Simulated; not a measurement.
## BAs monolayer: optical mode 1 A2'' against strain, fitted and tested on a withheld row

System: BAs monolayer, 1 B and 1 As in the cell. From the study “BAs monolayer: modes against biaxial strain in the plane of the sheet”.

Method: DFT PBE, scalar-relativistic, plane waves, PAW; PAW set soft_1. Settings shared by all rows: cutoff 420 eV, 9×9×1 k-mesh. These are harmonic frequencies at zero temperature: anharmonic shifts, linewidths and thermal expansion are left out. The starting cell was built on a prototype and not taken from a measurement. Only the zone centre was solved, so an instability at another wavevector cannot show here. In a sheet the LO-TO splitting vanishes at the zone centre, so no such term is missing here.

Optical modes are counted from below at rest and tracked from member to member by their patterns, and modes that stay within 0.3 cm⁻¹ of each other stand once; labels, where given, are those at rest; the cell is clamped and the atoms are relaxed.

Results; the value marked ? is withheld:

```csv
strain (%),optical mode 1 A2'' (cm⁻¹)
-3,146.12
-2,164.01
-1,176.78
0,185.76
1,191.73
2,195.16
3,?
4,195.67
5,193.12
```

**Question.** Fit the rows given and predict the optical mode 1 A2'' at strain = 3 %.

**Law.** A mode that keeps its pattern shifts smoothly with strain, linearly at first; a cubic holds the slope and its change. In symbols, ω = c0 + c1 x + c2 x² + c3 x³, x in %, with optical mode 1 A2'' in cm⁻¹.

**Fit.** Least squares on 8 rows gives c0 = 185.945, c1 = 7.5386, c2 = -1.6354 and c3 = 0.084449.

```
strain (%)  computed      fit  computed − fit
        -3    146.12  146.330          -0.210
        -2    164.01  163.651           0.359
        -1    176.78  176.687           0.093
         0    185.76  185.945          -0.185
         1    191.73  191.933          -0.203
         2    195.16  195.156           0.004
         4    195.67  195.338           0.332
         5    193.12  193.309          -0.189
```

At zero strain the mode shifts by 7.54 cm⁻¹, or 4.05 %, for each percent of strain.

**Prediction.** At strain = 3 % the law predicts 196.122 cm⁻¹. The computed value is 196.39 cm⁻¹, 0.268 above the prediction (0.1 % of it). The row lies between fitted rows, so this is an interpolation. The miss is about equal to the rms residual of the fit, 0.225.

Measured cost of this study's runs, whether or not they are used above (PBE, BAs, 2 atoms, k-mesh 9×9×1, cutoff 420 eV), all on 4 threads of Arm Neoverse V2, shared host:

| run | runs | wall time |
| --- | --- | --- |
| cell relaxation | 2 | 2.3 to 4.1 s each |
| DFPT phonons | 9 | 8.1 to 9.6 s each |
| SCF | 8 | 0.97 to 1.2 s each |

[Logs are printed without paths, hosts, clocks, repeated set-up lines and the standing remarks that a program may print on its own settings, such as how far it seeks lower states.]

[Hosts, paths, dates, database ids (printed as entryN), source tags and the programs' standing remarks are cut or masked in the printed files.]
